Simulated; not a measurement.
# Hybrid functionals on liquid (Cs,K,Rb)(I,F) at 1300 K (108 atoms), part 4 of 4

Wanted: a ladder of functionals for liquid (Cs,K,Rb)(I,F) at 1300 K (108 atoms) at one geometry.

Kohn-Sham DFT, PBE, PAW (set soft_1), plane waves.

The cell: 22 Cs, 22 K, 10 Rb, 40 I and 14 F. The network of bonds at the start is that of the classical potential that made the cell. The ion parameters were fitted for water, not for melts. Only the Γ point is sampled, in a cell whose shortest periodic width is 18 Å. No spin–orbit coupling is included.

So far. Step 8 (Functional PBEsol): Forces differ from the reference by 53 meV/Å r.m.s., 13 % of their size; the pressure by -0.61 GPa and the gap by +0.026 eV. Step 9 (Functional B3LYP): Forces differ from the reference by 45 meV/Å r.m.s., 11 % of their size; the pressure by +0.34 GPa and the gap by +1.2 eV. It took 82 s and 26 cycles; the reference's time can't be set against it, since the two runs asked for unlike analyses.

## 11. What the reference run shows (continued)

States in the cell by windows of 1 eV, zero at the Fermi level; some projections on atomic orbitals stand beside the total:

| from (eV) | to (eV) | total | I p | Cs p | F p | I s | K p | Rb p |
| --- | --- | --- | --- | --- | --- | --- | --- | --- |
| -18 | -16 | 0.0 | 0.0 | 0.0 | 0.0 | 0.0 | 0.0 | 0.0 |
| -16 | -15 | 4.9 | 0.0 | 0.0 | 0.0 | 0.0 | 4.9 | 0.0 |
| -15 | -14 | 98.2 | 0.2 | 0.0 | 0.1 | 0.7 | 97.0 | 0.0 |
| -14 | -13 | 32.9 | 0.0 | 0.2 | 0.1 | 3.8 | 28.4 | 0.0 |
| -13 | -12 | 75.2 | 0.1 | 1.1 | 0.0 | 55.8 | 1.0 | 14.7 |
| -12 | -11 | 55.9 | 0.2 | 0.2 | 0.1 | 14.4 | 0.1 | 40.4 |
| -11 | -10 | 4.8 | 0.0 | 0.0 | 0.0 | 0.5 | 0.0 | 4.3 |
| -10 | -9 | 64.4 | 1.0 | 62.2 | 0.3 | 0.6 | 0.0 | 0.0 |
| -9 | -8 | 67.7 | 1.2 | 64.7 | 0.5 | 0.9 | 0.0 | 0.0 |
| -8 | -5 | 0.0 | 0.0 | 0.0 | 0.0 | 0.0 | 0.0 | 0.0 |
| -5 | -4 | 0.2 | 0.0 | 0.0 | 0.2 | 0.0 | 0.0 | 0.0 |
| -4 | -3 | 83.2 | 16.2 | 0.8 | 62.3 | 0.0 | 0.2 | 0.1 |
| -3 | -2 | 202.3 | 173.7 | 2.0 | 17.8 | 0.1 | 0.3 | 0.3 |
| -2 | -1 | 38.4 | 36.7 | 0.3 | 0.4 | 0.0 | 0.0 | 0.0 |
| -1 | 1 | 0.0 | 0.0 | 0.0 | 0.0 | 0.0 | 0.0 | 0.0 |
| 1 | 2 | 7.7 | 0.4 | 0.0 | 0.0 | 0.4 | 0.0 | 0.0 |
| 2 | 3 | 50.3 | 2.4 | 0.2 | 0.2 | 1.2 | 0.1 | 0.0 |
| 3 | 4 | 121.3 | 2.2 | 0.1 | 0.3 | 0.7 | 0.0 | 0.0 |

The curve was stored every 0.10 eV, coarse against its broadening of 0.08 eV, so these counts are rough.

Between -26 and -18 eV lie 72 more states.

The stored curve holds about 800 of the 1264 electrons; the rest, give or take the few that broadening carries across the Fermi level, lie in deeper levels below its range.

Not all projections were asked for or kept, so they needn't add up to the total.

The levels nearest the highest filled one (over half full), pooled over k-points and spins:

```csv
level less the highest filled one (eV),occupation
-0.324,2
-0.241,2
-0.219,2
-0.201,2
-0.0082,2
0,2
2.69,0
3.18,0
3.35,0
3.42,0
3.45,0
3.57,0
```

Mean Löwdin charges: Cs +0.80, F -0.80, I -0.67, K +0.76, Rb +0.79 e (they miss 0.33 % of the electrons, so they add up to more than the cell's charge).

## 12. Local order

Bonds and neighbours are counted at the geometry of the runs.

Density 2.8 g/cm³, 54.81 Å³ an atom.

Pair distribution functions g(r), in bins of 0.2 Å:

| r (Å) | total | I-I | I-Cs | I-K | I-F | I-Rb | Cs-Cs |
| --- | --- | --- | --- | --- | --- | --- | --- |
| 2.50 | 0.44 | 0.00 | 0.00 | 0.00 | 0.00 | 0.00 | 0.00 |
| 2.70 | 1.35 | 0.00 | 0.00 | 0.00 | 0.00 | 0.00 | 0.00 |
| 2.90 | 0.73 | 0.00 | 0.00 | 0.00 | 0.00 | 0.00 | 0.00 |
| 3.10 | 0.54 | 0.00 | 1.36 | 1.07 | 0.00 | 1.23 | 0.00 |
| 3.30 | 1.28 | 0.00 | 2.67 | 4.11 | 0.37 | 1.10 | 0.00 |
| 3.50 | 1.32 | 0.00 | 3.54 | 3.67 | 0.00 | 2.45 | 0.00 |
| 3.70 | 1.26 | 0.00 | 2.54 | 2.52 | 0.30 | 3.04 | 0.00 |
| 3.90 | 1.14 | 0.00 | 3.36 | 1.95 | 0.27 | 1.90 | 0.00 |
| 4.10 | 1.17 | 0.17 | 1.43 | 1.27 | 1.75 | 2.81 | 0.58 |
| 4.30 | 0.87 | 0.15 | 0.86 | 1.02 | 2.04 | 0.64 | 0.55 |
| 4.50 | 1.03 | 1.59 | 0.40 | 0.65 | 1.03 | 0.29 | 1.47 |
| 4.70 | 1.19 | 1.71 | 0.49 | 0.62 | 2.48 | 1.32 | 1.81 |
| 4.90 | 1.23 | 1.59 | 0.67 | 0.45 | 2.99 | 0.49 | 2.82 |
| 5.10 | 1.04 | 1.70 | 0.41 | 0.31 | 1.61 | 0.91 | 1.48 |
| 5.30 | 1.03 | 1.98 | 0.57 | 0.58 | 1.19 | 0.22 | 0.70 |
| 5.50 | 0.96 | 1.46 | 0.97 | 0.80 | 0.70 | 0.00 | 0.97 |
| 5.70 | 0.88 | 1.34 | 0.42 | 0.41 | 1.29 | 0.36 | 1.50 |
| 5.90 | 0.87 | 1.69 | 0.61 | 0.46 | 1.21 | 0.51 | 0.82 |
| 6.10 | 0.77 | 0.71 | 0.73 | 0.64 | 0.79 | 1.26 | 0.79 |
| 6.30 | 1.00 | 1.20 | 0.74 | 0.88 | 0.74 | 0.75 | 0.74 |
| 6.50 | 1.07 | 0.97 | 0.94 | 1.21 | 1.11 | 0.83 | 0.93 |
| 6.70 | 0.98 | 1.11 | 0.95 | 1.01 | 1.13 | 1.06 | 1.09 |
| 6.90 | 1.01 | 0.86 | 1.24 | 1.01 | 0.53 | 1.49 | 0.82 |
| 7.10 | 1.02 | 0.99 | 0.96 | 1.58 | 0.34 | 0.94 | 0.97 |
| 7.30 | 1.06 | 0.99 | 1.35 | 0.95 | 0.71 | 1.44 | 1.10 |
| 7.50 | 1.02 | 0.79 | 0.95 | 1.53 | 0.15 | 1.46 | 0.70 |
| 7.70 | 1.16 | 0.79 | 1.27 | 1.54 | 0.78 | 1.89 | 0.16 |
| 7.90 | 0.89 | 0.70 | 1.33 | 0.81 | 1.08 | 0.66 | 0.78 |

Bonds by pair of elements; cutoffs follow the first minimum of g(r), held within bounds set by covalent radii, and pairs that aren't listed don't count as bonded:

```
pair A-B  cutoff (Å)  bonds  mean length (Å)  spread (Å)  shortest (Å)  B about A  A about B
    I-Cs        4.48     80             3.71       0.336          3.05          2       3.64
     I-K        4.08     64             3.56       0.238          3.12        1.6       2.91
    I-Rb        4.48     32             3.79       0.356          3.00        0.8        3.2
    Cs-F        3.52     14             2.83       0.171          2.59      0.636          1
     K-F        3.46     26             2.72       0.157          2.52       1.18       1.86
    F-Rb        3.24      9             2.75       0.132          2.52      0.643        0.9
```

The cutoff for I-K falls short of the minimum of g(r), so counts run low and odd coordinations can be artefacts.

How many atoms have how many bonded neighbours:

```
element  mean  2  3   4   5  6
     Cs  4.27  1  1  11   9  0
      F   3.5  0  7   7   0  0
      I   4.4  1  4  18  12  5
      K  4.09  0  3  15   3  1
     Rb   4.1  0  4   2   3  1
```

Local excerpt of 10 atoms (numbers count through the whole input) about I70, which bears the longest force; x, y, z are measured from there.

```csv
atom,x,y,z,distance (Å),bonds,Löwdin charge (e),Fx,Fy,Fz (eV/Å)
I70,0.00,0.00,0.00,0.00,5,-0.66,0.98,0.35,-1.64
Cs22,-1.41,-1.47,2.27,3.05,4,0.81,-0.56,-1.20,1.40
Cs4,-0.03,3.13,-1.33,3.40,5,0.77,0.31,0.26,-0.54
Cs18,2.58,1.44,1.88,3.50,4,0.79,0.33,0.53,0.32
F107,-2.71,-2.56,-0.14,3.73,4,-0.81,0.06,-0.19,0.36
K34,-0.85,-3.39,-1.61,3.85,5,0.77,0.03,0.39,-0.87
Rb50,3.52,-2.17,-0.31,4.14,5,0.77,-0.09,0.13,-0.08
K44,1.59,-0.14,-3.91,4.22,4,0.80,-0.16,-0.45,0.05
F99,0.72,-2.75,-3.65,4.63,3,-0.80,0.31,0.11,0.28
F97,4.01,-0.52,-2.50,4.76,4,-0.80,-0.42,-0.39,-0.09
```

The column of bonds counts only the pairs I-Cs within 4.48 Å, I-K within 4.08 Å, I-Rb within 4.48 Å, Cs-F within 3.52 Å, K-F within 3.46 Å, F-Rb within 3.24 Å; other neighbours, such as metal atoms beside each other in a compound, aren't counted, and periodic images can show an atom twice.

## 13. Summary of results

| Quantity | Value |
| --- | --- |
| free energy per atom | -4659.6173 eV/atom |
| pressure | 0.666 GPa |
| r.m.s. force component | 0.4161 eV/Å |
| gap (highest filled to lowest empty level) | 2.689 eV |
| wall time of the 8 DFT runs | 5.8 min |

In order of size, the gap is 2.45 eV (LDA), 2.69 eV (PBE), 2.72 eV (PBEsol), 3.24 eV (r2SCAN), 3.59 eV (HSE06), 3.89 eV (B3LYP) and 4.30 eV (PBE0). Among the changes of functional, dispersion, potentials or spin set against this reference that can be judged, functional B3LYP moves the forces most, by 45 meV/Å r.m.s. (11 %). Left aside here: functional LDA (95 meV/Å), functional HSE06, support functions (17 meV/Å) and functional PBEsol (53 meV/Å). The gap changes by +0.90 eV with HSE06.

Between filled and empty levels lie 2.69 eV (at Γ alone); a semilocal functional tends to put such gaps too low. In a disordered cell it changes from sample to sample and from frame to frame.

**Limits.** The force components of 0.42 eV/Å r.m.s. hold both thermal displacement and the mismatch between the potential that made the cell and DFT. The pressure of a single frame lacks the kinetic term.

Measured cost of this study's runs, whether or not they are used above (SCF and DOS, Cs11K11Rb5I20F7, 108 atoms, k-mesh 1×1×1), all on 1 × NVIDIA GB200 with 32 threads of Arm Neoverse V2, shared host:

| level | cutoff | wall time |
| --- | --- | --- |
| PBE | 420 eV | 6.2 s |
| HSE06 | 420 eV | 92 s |
| r2SCAN | 500 eV | 8.7 s |
| LDA | 420 eV | 5.7 s |
| HSE06, medium-accuracy support functions | 580 eV | 58 s |
| PBE0 | 420 eV | 87 s |
| PBEsol | 420 eV | 5.6 s |
| B3LYP | 420 eV | 82 s |

[Logs are printed without paths, hosts, clocks, repeated set-up lines and the standing remarks that a program may print on its own settings, such as how far it seeks lower states.]

[Hosts, paths, dates, database ids (printed as entryN), source tags and the programs' standing remarks are cut or masked in the printed files.]
